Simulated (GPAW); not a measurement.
# Near-edge structure at the F K edge of ScOF (P4/nmm)

What does one-electron theory with a core hole give for the F K edge of ScOF (P4/nmm)?

Program: GPAW 26.7.0. Level of theory: X-ray absorption from dipole matrix elements to empty bands, plane-wave PAW LDA. Results are calculated unless marked as measured.

### Step 1. The structure

It takes space group P4/nmm (No. 129, tetragonal). The conventional cell has a = 3.628 Å, b = 3.628 Å, c = 5.172 Å, α = 90.00°, β = 90.00°, γ = 90.00°. Sc has 4 O at 2.10 Å and 4 F at 2.37 Å nearest. Nearest to F lie 4 Sc at 2.37 Å. Nearest to O lie 4 Sc at 2.10 Å. Farther neighbours and most contacts between anions are not listed.

As a file:

```xyz
6
Lattice="3.6275 0.0000 0.0000 0.0000 3.6275 0.0000 0.0000 0.0000 5.1722" Properties=species:S:1:pos:R:3 pbc="T T T"
Sc    0.0000    1.8138    1.5214
Sc    1.8138    0.0000    3.6508
F     0.0000    0.0000    0.0000
F     1.8138    1.8138    0.0000
O     1.8138    1.8138    2.5861
O     0.0000    0.0000    2.5861
```

### Step 2. Ground state of the crystal

The ground state comes first: it tells whether the system has a gap, which decides how the excited electron is treated.

Input file scf.py:

```python
import numpy as np
from ase import Atoms
from ase.parallel import parprint, paropen
from gpaw import GPAW, PW, FermiDirac, Mixer, MixerDif, setup_paths
from gpaw.test import gen
setup_paths.insert(0, '.')
gen('F', name='nch1s', xcname='LDA', corehole=(1, 0, 0), write_xml=True)
from gpaw.mpi import world
world.barrier()

atoms = Atoms('Sc2F2O2',
    cell=[[3.62752, 0, 0],
     [0, 3.62752, 0],
     [0, 0, 5.172196]],
    scaled_positions=[[0, 0.5, 0.294146],
     [0.5, 0, 0.705854],
     [0, 0, 0],
     [0.5, 0.5, 0],
     [0.5, 0.5, 0.5],
     [0, 0, 0.5]],
    pbc=True)
atoms.calc = calc = GPAW(legacy_gpaw=True, mode=PW(500, force_complex_dtype=True), xc='LDA', setups={2: 'nch1s'},
    kpts={'size': (7, 7, 5), 'gamma': True}, occupations=FermiDirac(0.05),
    charge=0, mixer=Mixer(0.1, 5, 50), maxiter=150,
    convergence={'density': 0.0001, 'eigenstates': 1e-6}, txt='scf.txt')
energy = atoms.get_potential_energy() + calc.get_reference_energy()
ef = calc.get_fermi_level()
out = dict(energy=energy, fermi=ef, forces=atoms.get_forces().tolist())
parprint(f'all-electron energy {energy:.4f} eV, Fermi level {ef:.4f} eV')
ev = np.array([[calc.get_eigenvalues(k, s) for k in range(len(calc.get_ibz_k_points()))] for s in range(calc.get_number_of_spins())])
out['homo'], out['lumo'], out['counts'] = ev[ev < ef].max(), ev[ev > ef].min(), sorted(set((ev < ef).sum((0, 2)).tolist()))
out['filled'] = (ev[:, 0] < ef).sum(1).tolist()
import json
with paropen('out.json', 'w') as f:
    json.dump(out, f)
```

On the command line:

```bash
$ OMP_NUM_THREADS=1 mpirun -n 4 gpaw python scf.py
```

Numbers of over 12 decimals in the logs are rounded to 6 here.

What it wrote:

```text
Input parameters:
  convergence: {density: 0.0001,
                eigenstates: 1e-06}
  kpts: {gamma: True,
         size: (7, 7, 5)}
  maxiter: 150
  mixer: {backend: pulay,
          beta: 0.1,
          method: separate,
          nmaxold: 5,
          weight: 50}
  mode: {ecut: 500.0,
         force_complex_dtype: True,
         name: pw}
  occupations: {fixmagmom: False,
                name: fermi-dirac,
                width: 0.05}
  setups: {2: nch1s}

Initialize ...

[... PAW data sets ...]

Reference energy: -50936.990142  # eV

Spin-paired calculation

[... convergence settings ...]
Symmetries present (total): 8
  [... symmetry matrices ...]

245 k-points: 7 x 7 x 5 Monkhorst-Pack grid
30 k-points in the irreducible part of the Brillouin zone
       k-points in crystal coordinates                weights
   0:     0.00000000    0.00000000    0.00000000          1/245
   1:     0.00000000    0.00000000    0.20000000          2/245
   2:     0.00000000    0.00000000    0.40000000          2/245
   3:     0.14285714    0.00000000    0.00000000          4/245
   4:     0.14285714    0.00000000    0.20000000          8/245
   5:     0.14285714    0.00000000    0.40000000          8/245
   6:     0.14285714    0.14285714    0.00000000          4/245
   7:     0.14285714    0.14285714    0.20000000          8/245
   8:     0.14285714    0.14285714    0.40000000          8/245
   9:     0.28571429    0.00000000    0.00000000          4/245
          ...
  29:     0.42857143    0.42857143    0.40000000          8/245

Wave functions: Plane wave expansion
  Cutoff energy: 500.000 eV
  Number of coefficients (min, max): 1713, 1749
  Pulay-stress correction: 0.000000 eV/Ang^3 (de/decut=0.000000)
  Using FFTW library
  Wavefunction extrapolation:
    Improved wavefunction reuse through dual PAW basis

Occupation numbers: Fermi-Dirac:
  width: 0.0500  # eV

Eigensolver
   Davidson(niter=2)

Densities:
  Coarse grid: 20*20*27 grid
  Fine grid: 40*40*54 grid
  Total Charge: 0.000000

Density mixing:
  Method: separate
  Backend: pulay
  Linear mixing parameter: 0.1
  old densities: 5
  Width of damping distribution: 1.1
  Damping of long wavelength oscillations: 50

[... Hamiltonian set-up ...]
Number of atoms: 6
Number of atomic orbitals: 42
Number of bands in calculation: 33
Number of valence electrons: 48
Bands to converge: occupied

... initialized

Initializing position-dependent things.

Density initialized from atomic densities
Creating initial wave functions:
  33 bands from LCAO basis set

Positions:
   0 Sc     0.000000    1.813760    1.521381    ( 0.0000,  0.0000,  0.0000)
   1 Sc     1.813760    0.000000    3.650815    ( 0.0000,  0.0000,  0.0000)
   2 F      0.000000    0.000000    0.000000    ( 0.0000,  0.0000,  0.0000)
   3 F      1.813760    1.813760    0.000000    ( 0.0000,  0.0000,  0.0000)
   4 O      1.813760    1.813760    2.586098    ( 0.0000,  0.0000,  0.0000)
   5 O      0.000000    0.000000    2.586098    ( 0.0000,  0.0000,  0.0000)

Unit cell:
           periodic     x           y           z      points  spacing
  1. axis:    yes    3.627520    0.000000    0.000000    20     0.1814
  2. axis:    yes    0.000000    3.627520    0.000000    20     0.1814
  3. axis:    yes    0.000000    0.000000    5.172196    27     0.1916

  Lengths:   3.627520   3.627520   5.172196
  Angles:   90.000000  90.000000  90.000000

Effective grid spacing dv^(1/3) = 0.1847

iter:   1   -53.968654
iter:   2   -51.125317   -0.27  -1.04
iter:   3   -48.459795   +0.14  -1.13
iter:   4   -48.699638   -0.54  -1.47
iter:   5   -50.661957   -0.35  -1.47
iter:   6   -48.851558   -1.00  -1.40
iter:   7   -49.015198   -0.26  -1.78
iter:   8   -48.664444   -0.94  -1.73
iter:   9   -48.633960   -1.78  -2.28
iter:  10   -48.637317   -2.26  -2.81
iter:  11   -48.645760c  -2.52  -2.85
iter:  12   -48.646226c  -2.97  -2.57
iter:  13   -48.643934c  -3.88  -2.55
iter:  14   -48.648129c  -3.34  -2.58
iter:  15   -48.636581c  -2.60  -2.54
iter:  16   -48.636991c  -2.99  -3.18
iter:  17   -48.636988c  -3.73  -3.33
iter:  18   -48.637052c  -4.06  -3.49
iter:  19   -48.637035c  -4.80  -3.57
iter:  20   -48.637051c  -5.30  -3.72
iter:  21   -48.637019c  -5.11  -3.83
iter:  22   -48.637020c  -5.64  -4.42c
iter:  23   -48.637020c  -6.34c -4.44c

Converged after 23 iterations.

Dipole moment: (0.000000, 0.000000, 0.000000) |e|*Ang

Energy contributions relative to reference atoms: (reference = -50936.990142)

Kinetic:        +24.088370
Potential:      -30.684490
External:        +0.000000
XC:             -42.717564
Entropy (-ST):   +0.000000
Local:           +0.676664
SIC:             +0.000000
--------------------------
Free energy:    -48.637020
Extrapolated:   -48.637020

Showing only first 2 kpts
 Kpt  Band  Eigenvalues  Occupancy
  0    22      3.80966    2.00000
  0    23      3.80966    2.00000
  0    24      8.29677    0.00000
  0    25      8.59885    0.00000

  1    22      3.84457    2.00000
  1    23      3.84457    2.00000
  1    24      8.33604    0.00000
  1    25      8.58041    0.00000

Fermi level: 5.95899

Gap: 4.279 eV
Transition (v -> c):
  (s=0, k=17, n=23, [0.29, 0.29, 0.40]) -> (s=0, k=0, n=24, [0.00, 0.00, 0.00])
Direct/indirect transitions are different
Direct gap: 4.436 eV
Transition at: (s=0, k=17, n=23, [0.29, 0.29, 0.40])

Forces in eV/Ang:
  0 Sc    0.00000    0.00000    0.23825
  1 Sc   -0.00000    0.00000   -0.23825
  2 F     0.00000    0.00000    0.00000
  3 F     0.00000    0.00000    0.00000
  4 O     0.00000    0.00000    0.00000
  5 O     0.00000    0.00000    0.00000
Scalar-relativistic atomic LDA calculation for F (Fluorine, Z=9)
Core hole in 1s state (1s occupation: 2.0)
300 radial gridpoints.
|------------------------------------------------|
|------------------------------------------------|
[... the atom generator's iteration count ...]

Energy contributions:
-------------------------
Kinetic:      +98.924702
XC:            -9.628727
Potential:   -188.480882
-------------------------
Total:        -99.184907

state      eigenvalue         ekin         rmax
-----------------------------------------------
1s^2.0 :   -24.213779    36.855229        0.115
2s^2.0 :    -1.089490     4.159703        0.767
2p^5.0 :    -0.415007     3.378968        0.703
-----------------------------------------------
(units: Bohr and Hartree)

Generating PAW setup
Kinetic energy of the core from tauc = 73.784289
Cutoffs:
rc(s)=1.200
rc(p)=1.200
rc(d)=1.200
rc(vbar)=1.080
rc(comp)=1.200
rc(nct)=1.200

Kinetic energy of the core states: 73.710458
Charge: 0.0
Core electrons: 2.0
Valence electrons: 7.0
Pseudo-core charge: 0.000387
Shape function alpha=6.944
Pseudo-electron charge 6.013308
state    eigenvalue         norm
--------------------------------
2s(2) :    -1.089490     1.062936
*s    :    -0.089490
2p(5) :    -0.415007     0.777410
*p    :     0.584993
*d    :     0.000000
--------------------------------

Diagonalizing with gridspacing h=0.050

state   all-electron     PAW
-------------------------------
2s:      -1.089490    -1.091166
2p:      -0.415007    -0.417133
*d:                    0.051257
*f:                    0.077758
-------------------------------
all-electron energy -50985.6272 eV, Fermi level 5.9590 eV
```

Run time: 10 s. Hardware: 4 MPI ranks of Intel Xeon 6975P-C (Granite Rapids), shared host; peak memory 0.2 GiB.

The mesh shows a gap of 4.28 eV, so the hole is first treated in a charged cell, without the excited electron.

### Step 3. Spectrum without a core hole, F atom 3

Without a hole the spectrum is the empty density of states of the right symmetry on the absorber, weighted by matrix elements. It needs only the small cell and serves as the baseline. The data set with a hole of occupation 0 only carries the core orbital.

The absorber has 4 Sc at 2.37 Å (distorted tetrahedral, site symmetry -4m2).

Input file xas.py:

```python
import numpy as np
from ase import Atoms
from ase.parallel import parprint, paropen
from gpaw import GPAW, PW, FermiDirac, Mixer, MixerDif, setup_paths
from gpaw.test import gen
setup_paths.insert(0, '.')
gen('F', name='nch1s', xcname='LDA', corehole=(1, 0, 0), write_xml=True)
from gpaw.mpi import world
world.barrier()

atoms = Atoms('Sc2F2O2',
    cell=[[3.62752, 0, 0],
     [0, 3.62752, 0],
     [0, 0, 5.172196]],
    scaled_positions=[[0, 0.5, 0.294146],
     [0.5, 0, 0.705854],
     [0, 0, 0],
     [0.5, 0.5, 0],
     [0.5, 0.5, 0.5],
     [0, 0, 0.5]],
    pbc=True)
atoms.calc = calc = GPAW(legacy_gpaw=True, mode=PW(500, force_complex_dtype=True), xc='LDA', setups={2: 'nch1s'},
    kpts={'size': (7, 7, 5), 'gamma': True}, occupations=FermiDirac(0.02),
    charge=0, mixer=Mixer(0.1, 5, 50), maxiter=150,
    convergence={'density': 0.0001, 'eigenstates': 1e-6}, txt='scf.txt')
energy = atoms.get_potential_energy() + calc.get_reference_energy()
ef = calc.get_fermi_level()
out = dict(energy=energy, fermi=ef, forces=atoms.get_forces().tolist())
parprint(f'all-electron energy {energy:.4f} eV, Fermi level {ef:.4f} eV')
ev = np.array([[calc.get_eigenvalues(k, s) for k in range(len(calc.get_ibz_k_points()))] for s in range(calc.get_number_of_spins())])
out['homo'], out['lumo'], out['counts'] = ev[ev < ef].max(), ev[ev > ef].min(), sorted(set((ev < ef).sum((0, 2)).tolist()))
out['filled'] = (ev[:, 0] < ef).sum(1).tolist()

from ase.units import Ha
from gpaw.xas import dipole_matrix_elements
nb = int(calc.get_number_of_electrons() / 2) + 54
top, nb = nb, nb + 8 + nb // 12
nscf = calc.fixed_density(kpts={'size': (6, 6, 5), 'gamma': True}, nbands=nb,
    convergence={'bands': top, 'eigenstates': 5e-3}, maxiter=60, txt='nscf.txt')
cell = atoms.cell.array
ops = [cell.T @ U.T @ np.linalg.inv(cell.T) for U in nscf.wfs.kd.symmetry.op_scc]
filled = [24]  # bands filled in the ground state, by spin
E = np.arange(-25, 34, 0.1)
fwhm = np.interp(E, [4, 25], [0.9, 3.5])
Y, X, zero, highest = 0, 0, 1e9, 1e9
for spin in range(nscf.get_number_of_spins()):
    wfs = nscf.wfs
    mine = wfs.bd.get_slice()  # this rank's bands
    A = dipole_matrix_elements(wfs.setups[2])
    eps = np.zeros((wfs.kd.nibzkpts, nb))
    d = np.zeros((3, A.shape[1], wfs.kd.nibzkpts, nb), complex)
    for kpt in wfs.kpt_u:
        if kpt.s == spin and 2 in kpt.P_ani:
            eps[kpt.k, mine] = kpt.eps_n * Ha
            d[:, :, kpt.k, mine] = (kpt.weight * wfs.nspins / 2) ** 0.5 * np.inner(A, kpt.P_ani[2])
    world.sum(eps)
    world.sum(d)
    T = np.einsum('amkn,bmkn->abkn', d, d.conj()).real
    T = sum(np.einsum('ai,ijkn,bj->abkn', R, T, R) for R in ops) / len(ops)
    empty = np.ones_like(eps, bool) & (np.arange(nb) >= filled[spin])
    zero, highest = min(zero, eps[empty].min()), min(highest, eps[:, top - 1].min())
    lines = [(eps, T, empty)] if spin == 0 else lines + [(eps, T, empty)]
for eps, T, empty in lines:
    f = np.einsum('aakn->akn', T).reshape(3, -1)
    x = eps.ravel() - zero
    w = np.interp(x, E, fwhm) / 2.35482
    g = np.exp(-0.5 * ((E[:, None] - x) / w) ** 2) / (w * (2 * np.pi) ** 0.5)
    Y = Y + (f * empty.ravel()) @ g.T
    X = X + (f * ~empty.ravel()) @ g.T
out.update(E=E.round(2).tolist(), xas=Y.tolist(), xes=X.tolist(), zero=zero, valid=highest - zero, nk=len(eps), nb=nb)
for i in range(0, len(E), 10):
    parprint(f'{E[i]:7.2f}', *(f'{v:10.3e}' for v in Y[:, i]))
import json
with paropen('out.json', 'w') as f:
    json.dump(out, f)
```

On the command line:

```bash
$ OMP_NUM_THREADS=1 mpirun -n 4 gpaw python xas.py
```

What it wrote:

```text
Input parameters:
  convergence: {density: 0.0001,
                eigenstates: 1e-06}
  kpts: {gamma: True,
         size: (7, 7, 5)}
  maxiter: 150
  mixer: {backend: pulay,
          beta: 0.1,
          method: separate,
          nmaxold: 5,
          weight: 50}
  mode: {ecut: 500.0,
         force_complex_dtype: True,
         name: pw}
  occupations: {fixmagmom: False,
                name: fermi-dirac,
[...]
*p    :     0.584993
*d    :     0.000000
--------------------------------

Diagonalizing with gridspacing h=0.050

state   all-electron     PAW
-------------------------------
2s:      -1.089490    -1.091166
2p:      -0.415007    -0.417133
*d:                    0.051257
*f:                    0.077758
-------------------------------
all-electron energy -50985.6272 eV, Fermi level 5.3640 eV
[...]
32.00  2.690e-05  2.690e-05  3.224e-05
  33.00  3.118e-05  3.118e-05  3.702e-05
[key lines of the parts left out:]
Converged after 23 iterations.
Dipole moment: (0.000000, 0.000000, 0.000000) |e|*Ang
Free energy:    -48.637020
Fermi level: 5.36404
```

Wall time 19 s (4 MPI ranks); peak memory 0.26 GiB; 77 s of CPU time.

The F K spectrum, F atom 3, no core hole (energy from the lowest empty level; intensity scaled to a mean of 1 over the first 20 eV; polarised curves are means over the symmetry-equivalent atoms):

| E (eV) | isotropic | ε ⊥ c | ε ∥ c |
| --- | --- | --- | --- |
| -2.00 | 0.00 | 0.00 | 0.00 |
| -1.25 | 0.00 | 0.00 | 0.00 |
| -0.50 | 0.06 | 0.07 | 0.03 |
| 0.25 | 0.72 | 0.88 | 0.39 |
| 1.00 | 0.94 | 1.01 | 0.79 |
| 1.75 | 1.32 | 1.04 | 1.88 |
| 2.50 | 1.92 | 1.87 | 2.02 |
| 3.25 | 1.00 | 0.88 | 1.25 |
| 4.00 | 0.31 | 0.33 | 0.28 |
| 4.75 | 0.55 | 0.58 | 0.49 |
| 5.50 | 0.81 | 0.87 | 0.69 |
| 6.25 | 0.94 | 1.08 | 0.65 |
| 7.00 | 0.77 | 0.85 | 0.60 |
| 7.75 | 0.99 | 0.93 | 1.11 |
| 8.50 | 1.69 | 1.59 | 1.90 |
| 9.25 | 1.37 | 1.38 | 1.35 |
| 10.00 | 0.71 | 0.79 | 0.55 |
| 10.75 | 0.72 | 0.80 | 0.56 |
| 11.50 | 1.06 | 1.07 | 1.06 |
| 12.25 | 1.27 | 1.16 | 1.48 |
| 13.00 | 1.25 | 1.11 | 1.53 |
| 13.75 | 1.13 | 1.04 | 1.29 |
| 14.50 | 0.97 | 0.97 | 0.96 |
| 15.25 | 0.83 | 0.89 | 0.72 |
| 16.00 | 0.73 | 0.79 | 0.62 |
| 16.75 | 0.71 | 0.74 | 0.64 |
| 17.50 | 0.80 | 0.82 | 0.78 |
| 18.25 | 0.98 | 0.98 | 0.97 |
| 19.00 | 1.17 | 1.17 | 1.16 |
| 19.75 | 1.32 | 1.32 | 1.33 |
| 20.50 | 1.36 | 1.34 | 1.40 |
| 21.25 | 1.24 | 1.21 | 1.30 |
| 22.00 | 0.99 | 0.96 | 1.06 |
| 22.75 | 0.74 | 0.71 | 0.79 |
| 23.50 | 0.53 | 0.51 | 0.57 |
| 24.25 | 0.41 | 0.40 | 0.43 |
| 25.00 | 0.36 | 0.36 | 0.35 |
| 25.75 | 0.36 | 0.38 | 0.33 |
| 26.50 | 0.41 | 0.43 | 0.36 |
| 27.25 | 0.47 | 0.50 | 0.41 |
| 28.00 | 0.53 | 0.55 | 0.48 |
| 28.75 | 0.57 | 0.58 | 0.54 |
| 29.50 | 0.58 | 0.58 | 0.58 |
| 30.25 | 0.58 | 0.56 | 0.60 |
| 31.00 | 0.56 | 0.54 | 0.62 |
| 31.75 | 0.57 | 0.54 | 0.64 |

Main maxima below 24 eV (height): 2.6 eV (1.94), 6.1 eV (0.94), 8.7 eV (1.73), 12.5 eV (1.28) and 20.3 eV (1.37). A K edge sees empty p states; the first features are F p mixed into the empty d states of the Sc neighbours, and the broad ones above probably into the cations' higher empty bands.

The same matrix elements for filled bands give the F K emission of F atom 3 (ground-state approximation; energy from the lowest empty level, largest value 1):

| E (eV) | emission |
| --- | --- |
| -24.00 | 0.00 |
| -23.25 | 0.00 |
| -22.50 | 0.00 |
| -21.75 | 0.00 |
| -21.00 | 0.00 |
| -20.25 | 0.00 |
| -19.50 | 0.00 |
| -18.75 | 0.00 |
| -18.00 | 0.00 |
| -17.25 | 0.00 |
| -16.50 | 0.00 |
| -15.75 | 0.00 |
| -15.00 | 0.00 |
| -14.25 | 0.00 |
| -13.50 | 0.00 |
| -12.75 | 0.00 |
| -12.00 | 0.00 |
| -11.25 | 0.00 |
| -10.50 | 0.00 |
| -9.75 | 0.08 |
| -9.00 | 0.55 |
| -8.25 | 0.99 |
| -7.50 | 0.65 |
| -6.75 | 0.61 |
| -6.00 | 0.40 |
| -5.25 | 0.16 |
| -4.50 | 0.04 |
| -3.75 | 0.00 |
| -3.00 | 0.00 |
| -2.25 | 0.00 |
| -1.50 | 0.00 |
| -0.75 | 0.00 |
| 0.00 | 0.00 |
| 0.75 | 0.00 |
| 1.50 | 0.00 |
| 2.25 | 0.00 |
| 3.00 | 0.00 |

Emission maxima: -8.2 eV (1.00) and -6.6 eV (0.65).

### Step 4. Reference energy of the supercell

The photon energy needs a difference of total energies, so the cell and mesh of the coming hole run are first run without a hole.

scf.py: that of step 2 with these lines changed.

```diff
@@ -10,15 +10,21 @@
 
-atoms = Atoms('Sc2F2O2',
-    cell=[[3.62752, 0, 0],
-     [0, 3.62752, 0],
-     [0, 0, 5.172196]],
-    scaled_positions=[[0, 0.5, 0.294146],
-     [0.5, 0, 0.705854],
+atoms = Atoms('Sc4F4O4',
+    cell=[[-3.62752, 3.62752, 0],
+     [-3.62752, -3.62752, 0],
+     [3.62752, 0, 5.172196]],
+    scaled_positions=[[0.397073, 0.897073, 0.294146],
+     [0.897073, 0.397073, 0.294146],
+     [0.102927, 0.102927, 0.705854],
+     [0.602927, 0.602927, 0.705854],
      [0, 0, 0],
      [0.5, 0.5, 0],
-     [0.5, 0.5, 0.5],
-     [0, 0, 0.5]],
+     [0, 0.5, 0],
+     [0.5, 0, 0],
+     [0.25, 0.75, 0.5],
+     [0.75, 0.25, 0.5],
+     [0.25, 0.25, 0.5],
+     [0.75, 0.75, 0.5]],
     pbc=True)
-atoms.calc = calc = GPAW(legacy_gpaw=True, mode=PW(500, force_complex_dtype=True), xc='LDA', setups={2: 'nch1s'},
-    kpts={'size': (7, 7, 5), 'gamma': True}, occupations=FermiDirac(0.05),
+atoms.calc = calc = GPAW(legacy_gpaw=True, mode=PW(500, force_complex_dtype=True), xc='LDA', setups={4: 'nch1s'},
+    kpts={'size': (4, 4, 4), 'gamma': True}, occupations=FermiDirac(0.02),
     charge=0, mixer=Mixer(0.1, 5, 50), maxiter=150,
```

On the command line:

```bash
$ OMP_NUM_THREADS=1 mpirun -n 4 gpaw python scf.py
```

What it wrote:

```text
Input parameters:
  convergence: {density: 0.0001,
                eigenstates: 1e-06}
  kpts: {gamma: True,
         size: (4, 4, 4)}
  maxiter: 150
  mixer: {backend: pulay,
          beta: 0.1,
          method: separate,
          nmaxold: 5,
          weight: 50}
  mode: {ecut: 500.0,
         force_complex_dtype: True,
         name: pw}
  occupations: {fixmagmom: False,
                name: fermi-dirac,
[...]
warnings.warn('Using symmetrized grid: ({},{},{}).\n'.format(*N_c))
<dir> UserWarning: Initial realspace grid (27,27,35) inconsistent with symmetries.
  warnings.warn(
<dir> UserWarning: Using symmetrized grid: (35,35,35).

  warnings.warn('Using symmetrized grid: ({},{},{}).\n'.format(*N_c))
<dir> UserWarning: Using symmetrized grid: (35,35,35).

  warnings.warn('Using symmetrized grid: ({},{},{}).\n'.format(*N_c))
all-electron energy -101971.2591 eV, Fermi level 5.3346 eV
[key lines of the parts left out:]
Converged after 29 iterations.
Dipole moment: (-0.000000, 0.000000, 0.000000) |e|*Ang
Free energy:    -97.278855
Fermi level: 5.33458
```

The job ended after 38 s (4 MPI ranks; peak memory 0.31 GiB; 2.5 min of CPU time).

Reference energy: -101971.259 eV with the cores included.

[end of part 1 of 3]

[Banner, clock and machine lines of the logs are left out without a mark of their own.]

[Logs are printed without paths, hosts, clocks, repeated set-up lines and the standing remarks that a program may print on its own settings, such as how far it seeks lower states.]

[Hosts, paths, dates, database ids (printed as entryN), source tags and the programs' standing remarks are cut or masked in the printed files.]

[Lists of maxima count a maximum above −3 eV only where it reaches 4 % of the highest in the window and stands out from its surroundings by 2 % of it (1.5 % where it reaches 55 %); shoulders and weaker maxima are passed over, and of the rest the first, up to two pre-edge ones and the few strongest are named.]
